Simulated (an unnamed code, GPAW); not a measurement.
# Ballistic transport through a Pb chain with an H atom on top of one atom, from relaxation to T(E), part 3 of 3

How well does a Pb chain with an H atom on top of one atom conduct once its atoms have relaxed, and how much do cheaper levels lose?

GPAW 26.7.0 and the unnamed code; unnamed-code plane waves; relaxation of the junction with the lead ends held; PAW set soft_1 (the session's first sound run).

So far, transmission at the Fermi level (one spin): step 3 (plane waves, PBE) 1.89; step 5 (GPAW, szp: basis = "szp(dzp)", PBE, GPAW) 1.89; step 6 (GPAW, sz: basis = "sz(dzp)", PBE, GPAW) 1.90; step 7 (LDA in the dzp basis: xc = "LDA") 1.91; step 8 (without the relaxation: geometry = "as built", PBE, GPAW) 2.20.

## (11) Smearing 0.025: width = 0.025

Smearing helps the SCF of a metal converge, but it blurs occupations at band edges near the Fermi level.

This step: GPAW LCAO, PAW setups; Landauer transmission from Green's functions with principal layers (ASE), zero bias (GPAW 26.7.0).

run.py reads:

```python
import json
import numpy as np
from ase import Atoms
from ase.transport.calculators import TransportCalculator
from gpaw import GPAW, FermiDirac
from gpaw.lcao.tools import get_lcao_hamiltonian
from scipy.linalg import eigh

# The junction with lead layers at both ends, along the third cell vector
device = Atoms(
    ['Pb', 'Pb', 'Pb', 'Pb', 'Pb', 'Pb', 'Pb', 'H', 'Pb', 'Pb', 'Pb', 'Pb', 'Pb', 'Pb'],
    positions=[
        [4.50000, 4.50000, 1.45000],
        [4.50000, 4.50000, 4.35000],
        [4.50000, 4.50000, 7.25000],
        [4.50000, 4.50000, 10.15000],
        [3.47301, 4.36968, 12.94873],
        [4.59851, 4.51373, 15.69812],
        [4.05990, 4.42749, 18.83816],
        [5.91837, 4.72292, 18.85745],
        [4.58707, 4.49531, 21.98064],
        [3.49696, 4.31852, 24.74264],
        [4.50000, 4.50000, 27.55000],
        [4.50000, 4.50000, 30.45000],
        [4.50000, 4.50000, 33.35000],
        [4.50000, 4.50000, 36.25000]],
    cell=[[9.0, 0.0, 0.0], [0.0, 9.0, 0.0], [0.0, 0.0, 37.7]],
    pbc=True)

# One principal layer of the lead: the first 3 atoms of the device
lead = Atoms(
    ['Pb', 'Pb', 'Pb'],
    positions=[
        [4.50000, 4.50000, 1.45000],
        [4.50000, 4.50000, 4.35000],
        [4.50000, 4.50000, 7.25000]],
    cell=[[9.0, 0.0, 0.0], [0.0, 9.0, 0.0], [0.0, 0.0, 8.7]],
    pbc=True)

settings = dict(mode='lcao', basis='dzp', xc='PBE', h=0.2,
                occupations=FermiDirac(0.025), maxiter=250,
                mixer=dict(beta=0.1, nmaxold=8, weight=100.0),
                convergence=dict(density=0.0001))
energies = np.arange(-2, 2 + 1e-9, 0.025)
eta = 0.0001
n1, n2 = 1, 1
# k and -k transmit alike, so half of the mesh across the current serves
mesh = [(i, j) for i in range(n1) for j in range(n2) if (i, j) <= (-i % n1, -j % n2)]
weights = np.array([1 if (i, j) == (-i % n1, -j % n2) else 2 for i, j in mesh]) / (n1 * n2)


def ground_state(atoms, size, txt):
    atoms.calc = GPAW(kpts={'size': size, 'gamma': True}, symmetry={'tolerance': 1e-3}, txt=txt, **settings)
    atoms.get_potential_energy()
    return atoms.calc.get_fermi_level()


def blocks(atoms, fermi, points, nz, cells):
    """H - E_F S and S between cell 0 and the cells above it, at each point across the current."""
    kz = np.arange(nz) / nz
    calc = atoms.calc.fixed_density(kpts=[(*k, z) for k in points for z in kz], symmetry='off', txt=None)
    H, S = get_lcao_hamiltonian(calc)
    H = (H - fermi * S).reshape(len(H), len(points), nz, *S.shape[1:])
    S = S.reshape(H.shape[1:])
    phases = [np.exp(-2j * np.pi * kz * R) / nz for R in cells]
    return [(np.einsum('skzij,z->ksij', H, p), np.einsum('kzij,z->kij', S, p)) for p in phases]


def pair(a, b):
    return np.block([[a, b], [b.T.conj(), a]])


def count_channels(h, s, cells, nk=240):
    """Half the number of times that the lead's bands cross each energy, unfolded to its shortest repeat."""
    b = len(h) // cells
    bands = []
    for k in (np.arange(nk + 1) + 0.5) / nk:
        hk, sk = h[:b, :b].copy(), s[:b, :b].copy()
        for R in range(1, cells):
            phase, block = np.exp(2j * np.pi * k * R), slice(R * b, (R + 1) * b)
            hk += h[:b, block] * phase + (h[:b, block] * phase).T.conj()
            sk += s[:b, block] * phase + (s[:b, block] * phase).T.conj()
        w, u = eigh(sk)
        x = u[:, w > 1e-5] / w[w > 1e-5]**0.5  # drop near-dependent combinations
        bands.append(np.r_[eigh(x.T.conj() @ hk @ x, eigvals_only=True), [1e9] * (w <= 1e-5).sum()])
    below = np.array(bands)[:, :, None] < energies
    return (below[1:] != below[:-1]).sum((0, 1)) / 2


fermi_lead = ground_state(lead, (1, 1, 13), 'lead.txt')
fermi_device = ground_state(device, (1, 1, 2), 'device.txt')
T, channels, eigen, tail, misfit, shifts = [], [], [], 0.0, 0.0, []
for first in range(0, len(mesh), 566):
    points = [(i / n1, j / n2) for i, j in mesh[first:first + 566]]
    (H0k, S0k), (H1k, S1k), (H2k, _) = blocks(lead, fermi_lead, points, 5, range(3))
    [(Hk, Sk)] = blocks(device, fermi_device, points, 2, [0])
    tail = max(tail, abs(H2k).max())
    for H0, S0, H1, S1, H, S in zip(H0k, S0k, H1k, S1k, Hk, Sk):
        n = len(S0)
        # Shift the lead onto the potential of the device's first layer
        shift = ((H[:, 0, 0] - H0[:, 0, 0]) / S0[0, 0]).real.mean()
        shifts.append(shift)
        misfit = max(misfit, abs(H[:, :n, :n] - H0 - shift * S0).max())
        Tk, Ck, Ek = [], [], []
        for s in range(len(H)):
            t = s % len(H0)  # a lead without moments serves both spins
            h1, s1 = pair(H0[t] + shift * S0, H1[t] + shift * S1), pair(S0, S1)
            leads = dict(h1=h1, s1=s1, energies=energies, eta=eta, eta1=eta, eta2=eta)
            calc = TransportCalculator(h=H[s], s=S, eigenchannels=3, **leads)
            Tk.append(calc.get_transmission())
            Ek.append(np.sort(calc.eigenchannels_ne, axis=0)[::-1])
            Ck.append(count_channels(h1, s1, 6))
        T.append(Tk)
        channels.append(Ck)
        eigen.append(Ek)
T, channels = np.array(T), np.array(channels)
mean, open_channels = np.einsum('kse,k->se', T, weights), np.einsum('kse,k->se', channels, weights)

print(f'basis functions: device {len(S)}, principal layer {n}')
print(f'Fermi level: lead {fermi_lead:.4f} eV, device {fermi_device:.4f} eV; lead shifted by {np.mean(shifts):.4f} eV')
print(f'largest coupling past the next layer {tail:.2e} eV, largest misfit of the first layer {misfit:.3f} eV')
print('  E-E_F (eV)   ' + 'T (one spin)  channels')
for e, t, c in zip(energies, mean.T, open_channels.T):
    print(f'{e:10.3f}  ', *[f'{x:11.4e}' for x in t], *[f'{x:9.4f}' for x in c])

kT = 8.617333e-5 * 300
fine = np.linspace(energies[0], energies[-1], 4001)
both = np.exp(np.interp(fine, energies, np.log(np.maximum(mean.sum(0) * 2 / len(mean), 1e-30))))
fermi = lambda mu: 1 / (1 + np.exp(np.clip((fine - mu) / kT, -200, 200)))
slope = fermi(0) * (1 - fermi(0)) / kT
G = np.trapezoid(both * slope, fine) / 2
seebeck = -np.trapezoid(both * slope * fine, fine) / (2 * G * 300) * 1e6
print(f'conductance at 300 K: {G:.5g} G0 a cell; thermopower {seebeck:.4g} uV/K')
bias = [0.1, 0.2, 0.5, 1.0, 1.5, 2.0]
current = [38.74 * np.trapezoid(both * (fermi(V / 2) - fermi(-V / 2)), fine) for V in bias]
for V, I in zip(bias, current):
    print(f'current from the zero-bias T(E) at {V} V: {I:.5g} uA')
zero = abs(energies).argmin()
json.dump(dict(energies=energies.tolist(), T=mean.tolist(), channels=open_channels.tolist(), G=G, seebeck=seebeck,
               bias=bias, current=current, tail=tail, misfit=misfit, shift=np.mean(shifts), n_device=len(S), n_lead=n,
               fermi=[fermi_lead, fermi_device], energy=device.get_potential_energy(),
               moments=device.get_magnetic_moments().tolist(), mesh=mesh, weights=weights.tolist(),
               T_k=T[:, :, zero].tolist(), eigen=np.array(eigen[0]).tolist()), open('result.json', 'w'))
```

Run with:

```
> OMP_NUM_THREADS=1 OPENBLAS_NUM_THREADS=1 python run.py
```

This step gave:

```yaml
conductance: 1.880 G₀
largest_misfit_of_the_first_principal_layer: 0.04009 eV
shift_that_aligns_the_lead: 0.01142 eV
transmission_at_the_fermi_level_one_spin: 1.889
```

One spin. Transmission, zone mean against energy, zero at the Fermi level:

energy (eV), transmission, zone mean and a bar:
```
   -2.000       0.16 
   -1.900       0.24 #
   -1.800       0.38 ###
   -1.700       0.58 #######
   -1.600       0.84 ###########
   -1.500       1.00 ##############
   -1.400       0.89 ############
   -1.300       0.65 ########
   -1.200       0.46 #####
   -1.100       0.33 ###
   -1.000       0.27 ##
   -0.900       0.25 #
   -0.800       0.33 ###
   -0.700       0.97 #############
   -0.675       1.36 ###################
   -0.600       1.21 #################
   -0.500       1.66 ########################
   -0.400       1.81 ###########################
   -0.300       1.83 ###########################
   -0.200       1.86 ############################
   -0.125       1.91 ############################
   -0.100       1.70 #########################
    0.000       1.89 ############################
    0.100       1.86 ###########################
    0.200       1.83 ###########################
    0.300       1.82 ###########################
    0.400       1.84 ###########################
    0.500       1.89 ############################
    0.600       1.93 #############################
    0.700       1.96 #############################
    0.800       1.99 ##############################
    0.900       2.01 ##############################
    1.000       2.01 ##############################
    1.050       2.02 ##############################
    1.100       2.01 ##############################
    1.200       2.01 ##############################
    1.300       2.00 ##############################
    1.400       2.00 ##############################
    1.500       1.99 ##############################
    1.600       1.99 ##############################
    1.700       1.98 #############################
    1.800       1.95 #############################
    1.900       1.88 ############################
    2.000       1.76 ##########################
```

Not self-consistent under bias; the bias window is split evenly. Table of current through one cell, from the zero-bias transmission by bias:

```csv
bias (V),"current through one cell, from the zero-bias transmission (μA)"
0.100,14.5
0.200,29.0
0.500,71.9
1.000,142
1.500,202
2.000,247
```

Table of transmission of the three most open eigenchannels by energy, zero at the Fermi level:

```csv
energy (eV),channel 1,channel 2,channel 3
-2.000,0.162,0,0
-1.800,0.377,0,0
-1.600,0.842,0,0
-1.400,0.887,0,0
-1.200,0.458,0,0
-1.000,0.267,0,0
-0.800,0.326,0,0
-0.600,0.996,0.211,0.00276
-0.400,0.997,0.808,0.00861
-0.200,0.998,0.846,0.0211
0.000,0.977,0.870,0.0413
0.200,0.892,0.866,0.0671
0.400,0.933,0.818,0.0933
0.600,0.995,0.820,0.115
0.800,0.985,0.872,0.129
1.000,0.954,0.942,0.119
1.200,0.982,0.939,0.0888
1.400,0.996,0.952,0.0508
1.600,0.999,0.966,0.0238
1.800,0.999,0.937,0.0108
2.000,0.999,0.760,0.00504
```

The conductance equals that of the dzp run to 0.2 %.

## (12) Results

| Property | Result |
| --- | --- |
| conductance | 1.88 G₀ |
| transmission at the Fermi level, mean of the spins | 1.88 |
| thermopower | about 0 (under 1.5 μV/K) |

What this shows: In the dzp basis the junction conducts 1.88 G₀ at 300 K, with T = 1.88 a spin at the Fermi level; the sz basis reaches that conductance within 10 %. Relaxation moved atoms by up to 1.0 Å and took the conductance from 2.20 to 1.88 G₀, as a ratio a larger change than the step from dzp to the minimal basis. Plane waves (PBE) give T = 1.89 there. At the Fermi level the three most open eigenchannels pass 0.99, 0.86 and 0.039. Measured against the first run (pw-pbe), the nearest curve is that of dzp (r.m.s. 0.028) and the farthest that of asbuilt (0.41). The leads kept an estimated spacing and the cell its length, so the junction may be under some tension or compression. The run had no spin polarisation, so a magnetic state, which chains and small molecules with open shells often have, wasn't tested. Spin-orbit coupling is left out, which matters for the heavy atoms here. An evenly spaced straight chain is an idealisation: free chains tend to dimerise, zigzag or, where a band edge lies near the Fermi level, turn magnetic. The currents use the zero-bias T(E) throughout, which holds only while the bias is small against the distance to the nearest feature.

[Logs are printed without paths, hosts, clocks, repeated set-up lines and the standing remarks that a program may print on its own settings, such as how far it seeks lower states.]

[Hosts, paths, dates, database ids (printed as entryN), source tags and the programs' standing remarks are cut or masked in the printed files.]
